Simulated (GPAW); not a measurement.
Records of electronic-structure calculations.

**Screening of a field by Ca/Y(0001)**

The cell holds 5 atoms: 4 Y and 1 Ca. Its edges and angles: a = 3.650 Å, b = 3.650 Å, c = 27.815 Å, α = 90.0°, β = 90.0°, γ = 60.0°. Vacuum lies along c.

```
Y Ca
1.0
     3.65000    0.00000    0.00000
     1.82500    3.16099    0.00000
     0.00000    0.00000   27.81492
Y Ca
4 1
Direct
  0.66667 0.66667 0.28762
  0.00000 0.00000 0.39069
  0.66667 0.66667 0.49611
  0.00000 0.00000 0.59837
  0.66667 0.66667 0.70845
```

| Item | Value |
| --- | --- |
| method | GPAW, PAW setups; slab in vacuum (and 1 further level or step) |
| program | GPAW 26.7.0 |
| settings of one run | mode pw, cutoff 400 eV, PBE, k mesh (10, 10), fermi-dirac smearing, smearing width 0.1 eV, nbands 140, dipole on, probe 5.8 Å |
| cost | 9 runs, 64 min in all on 1 thread of Arm Neoverse V2, shared host (the runs of this entry) |
| notes | The in-plane lattice was kept as typed, which isn’t the functional’s own and leaves some strain; spin-orbit coupling and temperature are left out. |
| work function, upper and lower face | 3.177 and 3.366 eV |
| dipole along the normal | 0.0121 e Å |
| induced dipole per field | 1.10 e Å per V/Å |
| out-of-plane polarisability per area, α/(ε0 A) | 17.3 Å |

The field induces 1.10 e Å per V/Å, a polarisable thickness α/(ε0 A) of 17.3 Å beside 11.7 Å between the outermost nuclei. A perfect conductor would give the distance between its two image planes; a dielectric of thickness t gives t(1 - 1/ε). The two faces differ by 0.19 eV, the step that the slab's dipole makes (e p/(ε0 A) gives 0.19 eV), so the dipole layer is needed.

[Logs are printed without paths, hosts, clocks, repeated set-up lines and the standing remarks that a program may print on its own settings, such as how far it seeks lower states.]

[Hosts, paths, dates, database ids (printed as entryN), source tags and the programs' standing remarks are cut or masked in the printed files.]
